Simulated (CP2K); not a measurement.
# Inner-shell spectrum of chlorooxirane, part 2 of 3

Where do the core excitations of chlorooxirane lie (Cl L₂,₃ and C K edges), and which settings decide that?

CP2K 2026.2; core excitations of chlorooxirane by linear-response TDDFT with core-valence separation.

So far. Step 2 (Relaxing the start structure): The optimisation converged. Bond lengths (Å): Cl1–C2 1.778, C2–C3 1.467, C2–O4 1.413, C3–O4 1.467, C–H 1.091 to 1.093. Step 4 (GW2X correction, Cl L₂,₃ edge): The lowest line over the strength cut lies at 202.80 eV, against 199.03 eV (PBEh(45%), aug-pc-1).

## 5. C K edge, PBEh(45%), aug-pc-1

Level of this step: core excitations by linear-response TDDFT with core-valence separation, all-electron GAPW, PBEh(45%) (CP2K).

One atom of each bonding pattern is excited: C2 (bonded to C, Cl, O and H) and C3 (bonded to C, O and 2 H).

File run.inp:

```
&GLOBAL
  PROJECT mol
  RUN_TYPE ENERGY
  PRINT_LEVEL LOW
  PREFERRED_DIAG_LIBRARY SCALAPACK
&END GLOBAL
&FORCE_EVAL
  &DFT
    BASIS_SET_FILE_NAME EMSL_BASIS_SETS
    POTENTIAL_FILE_NAME POTENTIAL
    AUTO_BASIS RI_XAS MEDIUM
    CHARGE 0
    &MGRID
      CUTOFF 300
      REL_CUTOFF 50
      NGRIDS 5
    &END MGRID
    &QS
      METHOD GAPW
    &END QS
    &POISSON
      PERIODIC NONE
      PSOLVER WAVELET
    &END POISSON
    &SCF
      SCF_GUESS ATOMIC
      EPS_SCF 1.0E-07
      MAX_SCF 60
    &END SCF
    &XC
      &XC_FUNCTIONAL
        &HYB_GGA_XC_PBEH
          _BETA 0.45
        &END HYB_GGA_XC_PBEH
      &END XC_FUNCTIONAL
      &HF
        FRACTION 0.45
        &MEMORY
          MAX_MEMORY 4800
        &END MEMORY
      &END HF
    &END XC
    &XAS_TDP
      &DONOR_STATES
        DEFINE_EXCITED BY_INDEX
        ATOM_LIST 2 3
        STATE_TYPES 1s 1s
        N_SEARCH 8
        LOCALIZE
      &END DONOR_STATES
      TAMM_DANCOFF T
      N_EXCITED 30
      GRID C 150 200
      &KERNEL
        RI_REGION 3
        &XC_FUNCTIONAL
          &HYB_GGA_XC_PBEH
            _BETA 0.45
          &END HYB_GGA_XC_PBEH
        &END XC_FUNCTIONAL
        &EXACT_EXCHANGE
          FRACTION 0.45
        &END EXACT_EXCHANGE
      &END KERNEL
    &END XAS_TDP
    &LOCALIZE
    &END LOCALIZE
  &END DFT
  &SUBSYS
    &CELL
      ABC 12 12 12
      PERIODIC NONE
    &END CELL
    &TOPOLOGY
      &CENTER_COORDINATES
      &END CENTER_COORDINATES
    &END TOPOLOGY
    &COORD
      Cl    1.821561   -1.109865   -0.145252
      C     0.638485    0.207248    0.023660
      C    -0.796316   -0.070085   -0.103005
      O    -0.160832    0.210207    1.188658
      H     1.084614    1.159944   -0.265534
      H    -1.474048    0.708684   -0.461515
      H    -1.113464   -1.106133   -0.237012
    &END COORD
    &KIND Cl
      BASIS_SET aug-pc-1
      POTENTIAL ALL
    &END KIND
    &KIND C
      BASIS_SET aug-pc-1
      POTENTIAL ALL
    &END KIND
    &KIND O
      BASIS_SET aug-pc-1
      POTENTIAL ALL
    &END KIND
    &KIND H
      BASIS_SET aug-pc-1
      POTENTIAL ALL
    &END KIND
  &END SUBSYS
&END FORCE_EVAL
```

The run is started by

```sh
OMP_NUM_THREADS=2 cp2k.psmp -i run.inp -o run.out
```

Numbers of over 12 decimals in the logs are rounded to 6 here.

The log of the run:

```text
 [... SCF ...]
 Total energy:                                              -613.081185
 [...]
  # Start of calculations for donor state of type 1s for atom   2 of kind C
    The following localized MO(s) have been associated with the donor state(s)
    based on the overlap with the components of a minimal STO basis:
                                             Spin   MO index     overlap(sum)
                                                1          3          0.99332
[...]
Mulliken population analysis retricted to the associated MO(s) yields:
                                                  Spin  MO index     charge
                                                     1         4      0.996
    Calculations done:
    First singlet XAS excitation energy (eV):                284.126702
  !===========================================================================!
  !     End of TDDFPT driven X-rays absorption spectroscopy calculations      !
  !===========================================================================!
 ENERGY| Total FORCE_EVAL ( QS ) energy [hartree]           -613.081185
```

Elapsed: 38 s, on 2 threads of Arm Neoverse V2, shared host; peak memory 1.3 GiB.

123 basis functions. The leading line of an atom is its first one with 35 % of the strongest within 2.5 eV of its lowest line over the strength cut. The first lines with a strength over 0.0015, states within 0.01 eV together:

| atom | energy (eV) | states | strength, one atom |
| --- | --- | --- | --- |
| C2 (bonded to C, Cl, O and H) | 284.86 | 1 | 0.0594 |
|  | 286.21 | 1 | 0.0562 |
|  | 286.97 | 1 | 0.0166 |
|  | 287.38 | 1 | 0.0089 |
|  | 289.21 | 1 | 0.0093 |
|  | 289.37 | 1 | 0.0029 |
|  | 289.48 | 1 | 0.0047 |
| C3 (bonded to C, O and 2 H) | 284.13 | 1 | 0.0524 |
|  | 285.55 | 1 | 0.0108 |
|  | 285.87 | 1 | 0.0196 |
|  | 286.24 | 1 | 0.0085 |
|  | 286.61 | 1 | 0.0130 |
|  | 286.95 | 1 | 0.0027 |
|  | 287.74 | 1 | 0.0087 |

On this uncorrected scale the thresholds (GW2X ionisation energy less its shift, from the run below) lie at C2 289.2 and C3 287.8 eV; lines above them are discretised continuum.

Broadened with Gaussians of full width 0.5 eV, alike atoms added (oscillator strength per eV; rows of zeros left out):

| E (eV) | sum | C2 | C3 |
| --- | --- | --- | --- |
| 283.50 | 0.001 | 0.000 | 0.001 |
| 283.75 | 0.021 | 0.000 | 0.021 |
| 284.00 | 0.082 | 0.000 | 0.082 |
| 284.25 | 0.085 | 0.002 | 0.083 |
| 284.50 | 0.049 | 0.028 | 0.021 |
| 284.75 | 0.100 | 0.098 | 0.001 |
| 285.00 | 0.089 | 0.088 | 0.001 |
| 285.25 | 0.028 | 0.020 | 0.008 |
| 285.50 | 0.030 | 0.002 | 0.028 |
| 285.75 | 0.056 | 0.010 | 0.046 |
| 286.00 | 0.106 | 0.065 | 0.041 |
| 286.25 | 0.132 | 0.103 | 0.029 |
| 286.50 | 0.074 | 0.044 | 0.030 |
| 286.75 | 0.047 | 0.023 | 0.024 |
| 287.00 | 0.044 | 0.034 | 0.010 |
| 287.25 | 0.030 | 0.027 | 0.003 |
| 287.50 | 0.025 | 0.016 | 0.009 |
| 287.75 | 0.026 | 0.005 | 0.021 |
| 288.00 | 0.029 | 0.003 | 0.026 |
| 288.25 | 0.035 | 0.002 | 0.033 |
| 288.50 | 0.032 | 0.001 | 0.031 |
| 288.75 | 0.017 | 0.002 | 0.015 |
| 289.00 | 0.021 | 0.013 | 0.008 |
| 289.25 | 0.038 | 0.028 | 0.010 |
| 289.50 | 0.034 | 0.026 | 0.009 |
| 289.75 | 0.019 | 0.014 | 0.006 |
| 290.00 | 0.012 | 0.009 | 0.003 |
| 290.25 | 0.013 | 0.007 | 0.006 |
| 290.50 | 0.022 | 0.008 | 0.014 |
| 290.75 | 0.032 | 0.010 | 0.023 |
| 291.00 | 0.039 | 0.010 | 0.029 |
| 291.25 | 0.034 | 0.008 | 0.027 |
| 291.50 | 0.037 | 0.014 | 0.023 |
| 291.75 | 0.043 | 0.023 | 0.020 |
| 292.00 | 0.048 | 0.029 | 0.019 |
| 292.25 | 0.044 | 0.018 | 0.026 |
| 292.50 | 0.030 | 0.007 | 0.023 |
| 292.75 | 0.021 | 0.006 | 0.015 |
| 293.00 | 0.030 | 0.013 | 0.017 |

## 6. GW2X correction, C K edge

Changed: GW2X switched on. The orbitals of the earlier run with this functional and basis are copied in, so most of the SCF is skipped.

run.inp, as its differences from that of step 5:

```diff
@@ -25,3 +25,3 @@
     &SCF
-      SCF_GUESS ATOMIC
+      SCF_GUESS RESTART
       EPS_SCF 1.0E-07
@@ -64,2 +64,4 @@
       &END KERNEL
+      &GW2X
+      &END GW2X
     &END XAS_TDP
```

The log of the run:

```text
 [... SCF ...]
 Total energy:                                              -613.081185
 [...]
  # Start of calculations for donor state of type 1s for atom   2 of kind C
    The following localized MO(s) have been associated with the donor state(s)
    based on the overlap with the components of a minimal STO basis:
                                             Spin   MO index     overlap(sum)
                                                1          3          0.99332
[...]
4                        0.000000
      Final GW2X shift for this donor MO (eV):   6.118089
    Calculations done:
    First singlet XAS excitation energy (eV):                290.244793
    Ionization potentials for XPS (GW2X):                    293.950797
  !===========================================================================!
  !     End of TDDFPT driven X-rays absorption spectroscopy calculations      !
  !===========================================================================!
 ENERGY| Total FORCE_EVAL ( QS ) energy [hartree]           -611.735450
```

Wall time 17 s (2 threads); peak memory 1.3 GiB; 27 s of CPU time.

The closing ENERGY line (-611.735 Ha) differs from the SCF total energy (-613.081 Ha); it is printed after the GW2X step and isn't used here.

Against PBEh(45%) in aug-pc-1, the leading lines move by +5.62 eV (C2, to 290.48) and +6.12 eV (C3, to 290.25).

| atom | GW2X shift (eV) | core ionisation energy (eV) | leading line (eV) | term value (eV) |
| --- | --- | --- | --- | --- |
| C2 | 5.62 | 294.81 | 290.48 | 4.33 |
| C3 | 6.12 | 293.95 | 290.25 | 3.70 |

## 7. Another functional, Cl L₂,₃ edge

Changed: functional from PBEh(45%) to BHandHLYP.

File run.inp:

```
&GLOBAL
  PROJECT mol
  RUN_TYPE ENERGY
  PRINT_LEVEL LOW
  PREFERRED_DIAG_LIBRARY SCALAPACK
&END GLOBAL
&FORCE_EVAL
  &DFT
    BASIS_SET_FILE_NAME EMSL_BASIS_SETS
    POTENTIAL_FILE_NAME POTENTIAL
    AUTO_BASIS RI_XAS MEDIUM
    CHARGE 0
    &MGRID
      CUTOFF 300
      REL_CUTOFF 50
      NGRIDS 5
    &END MGRID
    &QS
      METHOD GAPW
    &END QS
    &POISSON
      PERIODIC NONE
      PSOLVER WAVELET
    &END POISSON
    &SCF
      SCF_GUESS ATOMIC
      EPS_SCF 1.0E-07
      MAX_SCF 60
    &END SCF
    &RELATIVISTIC
      METHOD ZORA
      ZORA_TYPE MP
      TRANSFORMATION ATOM
    &END RELATIVISTIC
    &XC
      &XC_FUNCTIONAL
        &HYB_GGA_XC_BHANDHLYP
        &END HYB_GGA_XC_BHANDHLYP
      &END XC_FUNCTIONAL
      &HF
        FRACTION 0.5
        &MEMORY
          MAX_MEMORY 4800
        &END MEMORY
      &END HF
    &END XC
    &XAS_TDP
      &DONOR_STATES
        DEFINE_EXCITED BY_INDEX
        ATOM_LIST 1
        STATE_TYPES 2p
        N_SEARCH 8
        LOCALIZE
      &END DONOR_STATES
      TAMM_DANCOFF T
      N_EXCITED 16
      EXCITATIONS RCS_SINGLET
      EXCITATIONS RCS_TRIPLET
      SOC
      GRID Cl 150 200
      &KERNEL
        RI_REGION 3
        &XC_FUNCTIONAL
          &HYB_GGA_XC_BHANDHLYP
          &END HYB_GGA_XC_BHANDHLYP
        &END XC_FUNCTIONAL
        &EXACT_EXCHANGE
          FRACTION 0.5
        &END EXACT_EXCHANGE
      &END KERNEL
    &END XAS_TDP
    &LOCALIZE
    &END LOCALIZE
  &END DFT
  &SUBSYS
    &CELL
      ABC 12 12 12
      PERIODIC NONE
    &END CELL
    &TOPOLOGY
      &CENTER_COORDINATES
      &END CENTER_COORDINATES
    &END TOPOLOGY
    &COORD
      Cl    1.821561   -1.109865   -0.145252
      C     0.638485    0.207248    0.023660
      C    -0.796316   -0.070085   -0.103005
      O    -0.160832    0.210207    1.188658
      H     1.084614    1.159944   -0.265534
      H    -1.474048    0.708684   -0.461515
      H    -1.113464   -1.106133   -0.237012
    &END COORD
    &KIND Cl
      BASIS_SET aug-pc-1
      POTENTIAL ALL
    &END KIND
    &KIND C
      BASIS_SET aug-pc-1
      POTENTIAL ALL
    &END KIND
    &KIND O
      BASIS_SET aug-pc-1
      POTENTIAL ALL
    &END KIND
    &KIND H
      BASIS_SET aug-pc-1
      POTENTIAL ALL
    &END KIND
  &END SUBSYS
&END FORCE_EVAL
```

The log of the run:

```text
 [... SCF ...]
 Total energy:                                              -615.413866
 [...]
  # Start of calculations for donor state of type 2p for atom   1 of kind Cl
    The following localized MO(s) have been associated with the donor state(s)
    based on the overlap with the components of a minimal STO basis:
                                             Spin   MO index     overlap(sum)
                                                1          6          1.71740
[...]
1         8      1.000
    Calculations done:
    First singlet XAS excitation energy (eV):                200.854823
    First triplet XAS excitation energy (eV):                200.633242
    First SOC XAS excitation energy (eV):                    200.112437
  !===========================================================================!
  !     End of TDDFPT driven X-rays absorption spectroscopy calculations      !
  !===========================================================================!
 ENERGY| Total FORCE_EVAL ( QS ) energy [hartree]           -615.413866
```

It took 33 s on 2 threads; peak memory 1.3 GiB; 54 s of CPU time.

The lowest line over the strength cut lies at 200.25 eV, against 199.03 eV (PBEh(45%), aug-pc-1).

## 8. Another functional, C K edge

Changed: functional from PBEh(45%) to PBEh(60%).

run.inp, as its differences from that of step 5:

```diff
@@ -32,3 +32,3 @@
         &HYB_GGA_XC_PBEH
-          _BETA 0.45
+          _BETA 0.60
         &END HYB_GGA_XC_PBEH
@@ -36,3 +36,3 @@
       &HF
-        FRACTION 0.45
+        FRACTION 0.6
         &MEMORY
@@ -57,3 +57,3 @@
           &HYB_GGA_XC_PBEH
-            _BETA 0.45
+            _BETA 0.60
           &END HYB_GGA_XC_PBEH
@@ -61,3 +61,3 @@
         &EXACT_EXCHANGE
-          FRACTION 0.45
+          FRACTION 0.6
         &END EXACT_EXCHANGE
```

The log of the run:

```text
 [... SCF ...]
 Total energy:                                              -613.105738
 [...]
  # Start of calculations for donor state of type 1s for atom   2 of kind C
    The following localized MO(s) have been associated with the donor state(s)
    based on the overlap with the components of a minimal STO basis:
                                             Spin   MO index     overlap(sum)
                                                1          3          0.99417
[...]
Mulliken population analysis retricted to the associated MO(s) yields:
                                                  Spin  MO index     charge
                                                     1         4      0.996
    Calculations done:
    First singlet XAS excitation energy (eV):                288.017675
  !===========================================================================!
  !     End of TDDFPT driven X-rays absorption spectroscopy calculations      !
  !===========================================================================!
 ENERGY| Total FORCE_EVAL ( QS ) energy [hartree]           -613.105738
```

Wall time 38 s (2 threads); peak memory 1.3 GiB; 62 s of CPU time.

Against PBEh(45%) in aug-pc-1, the leading lines move by +3.83 eV (C2, to 288.69) and +3.89 eV (C3, to 288.02); the strength of C2's goes from 0.0594 to 0.0692. The next line of C2 over the strength cut lies 1.47 eV higher, against 1.35.

## 9. GW2X on another functional, Cl L₂,₃ edge

Changed: functional from PBEh(45%) to BHandHLYP and GW2X switched on. The orbitals of the earlier run with this functional and basis are copied in, so most of the SCF is skipped.

File run.inp:

```
&GLOBAL
  PROJECT mol
  RUN_TYPE ENERGY
  PRINT_LEVEL LOW
  PREFERRED_DIAG_LIBRARY SCALAPACK
&END GLOBAL
&FORCE_EVAL
  &DFT
    BASIS_SET_FILE_NAME EMSL_BASIS_SETS
    POTENTIAL_FILE_NAME POTENTIAL
    AUTO_BASIS RI_XAS MEDIUM
    CHARGE 0
    &MGRID
      CUTOFF 300
      REL_CUTOFF 50
      NGRIDS 5
    &END MGRID
    &QS
      METHOD GAPW
    &END QS
    &POISSON
      PERIODIC NONE
      PSOLVER WAVELET
    &END POISSON
    &SCF
      SCF_GUESS RESTART
      EPS_SCF 1.0E-07
      MAX_SCF 60
    &END SCF
    &RELATIVISTIC
      METHOD ZORA
      ZORA_TYPE MP
      TRANSFORMATION ATOM
    &END RELATIVISTIC
    &XC
      &XC_FUNCTIONAL
        &HYB_GGA_XC_BHANDHLYP
        &END HYB_GGA_XC_BHANDHLYP
      &END XC_FUNCTIONAL
      &HF
        FRACTION 0.5
        &MEMORY
          MAX_MEMORY 4800
        &END MEMORY
      &END HF
    &END XC
    &XAS_TDP
      &DONOR_STATES
        DEFINE_EXCITED BY_INDEX
        ATOM_LIST 1
        STATE_TYPES 2p
        N_SEARCH 8
        LOCALIZE
      &END DONOR_STATES
      TAMM_DANCOFF T
      N_EXCITED 16
      EXCITATIONS RCS_SINGLET
      EXCITATIONS RCS_TRIPLET
      SOC
      GRID Cl 150 200
      &KERNEL
        RI_REGION 3
        &XC_FUNCTIONAL
          &HYB_GGA_XC_BHANDHLYP
          &END HYB_GGA_XC_BHANDHLYP
        &END XC_FUNCTIONAL
        &EXACT_EXCHANGE
          FRACTION 0.5
        &END EXACT_EXCHANGE
      &END KERNEL
      &GW2X
      &END GW2X
    &END XAS_TDP
    &LOCALIZE
    &END LOCALIZE
  &END DFT
  &SUBSYS
    &CELL
      ABC 12 12 12
      PERIODIC NONE
    &END CELL
    &TOPOLOGY
      &CENTER_COORDINATES
      &END CENTER_COORDINATES
    &END TOPOLOGY
    &COORD
      Cl    1.821561   -1.109865   -0.145252
      C     0.638485    0.207248    0.023660
      C    -0.796316   -0.070085   -0.103005
      O    -0.160832    0.210207    1.188658
      H     1.084614    1.159944   -0.265534
      H    -1.474048    0.708684   -0.461515
      H    -1.113464   -1.106133   -0.237012
    &END COORD
    &KIND Cl
      BASIS_SET aug-pc-1
      POTENTIAL ALL
    &END KIND
    &KIND C
      BASIS_SET aug-pc-1
      POTENTIAL ALL
    &END KIND
    &KIND O
      BASIS_SET aug-pc-1
      POTENTIAL ALL
    &END KIND
    &KIND H
      BASIS_SET aug-pc-1
      POTENTIAL ALL
    &END KIND
  &END SUBSYS
&END FORCE_EVAL
```

The log of the run:

```text
 [... SCF ...]
 Total energy:                                              -615.413866
 [...]
  # Start of calculations for donor state of type 2p for atom   1 of kind Cl
    The following localized MO(s) have been associated with the donor state(s)
    based on the overlap with the components of a minimal STO basis:
                                             Spin   MO index     overlap(sum)
                                                1          6          1.71740
[...]
First SOC XAS excitation energy (eV):                    202.288108
    Ionization potentials for XPS (GW2X + SOC):              208.617426
                                                             207.161214
                                                             207.027653
  !===========================================================================!
  !     End of TDDFPT driven X-rays absorption spectroscopy calculations      !
  !===========================================================================!
 ENERGY| Total FORCE_EVAL ( QS ) energy [hartree]           -613.873123
```

Wall time 14 s (2 threads); peak memory 1.2 GiB; 22 s of CPU time.

The closing ENERGY line (-613.873 Ha) differs from the SCF total energy (-615.414 Ha); it is printed after the GW2X step and isn't used here.

The lowest line over the strength cut lies at 202.46 eV, against 199.03 eV (PBEh(45%), aug-pc-1).

Core ionisation energies at this level: Cl1 207.03/207.16/208.62 eV; the 2p½ level lies 1.52 eV above the 2p3/2 pair.

(Part 2 of 3 ends here.)

[Banner, clock and machine lines of the logs are left out without a mark of their own.]

[Logs are printed without paths, hosts, clocks, repeated set-up lines and the standing remarks that a program may print on its own settings, such as how far it seeks lower states.]

[Hosts, paths, dates, database ids (printed as entryN), source tags and the programs' standing remarks are cut or masked in the printed files.]
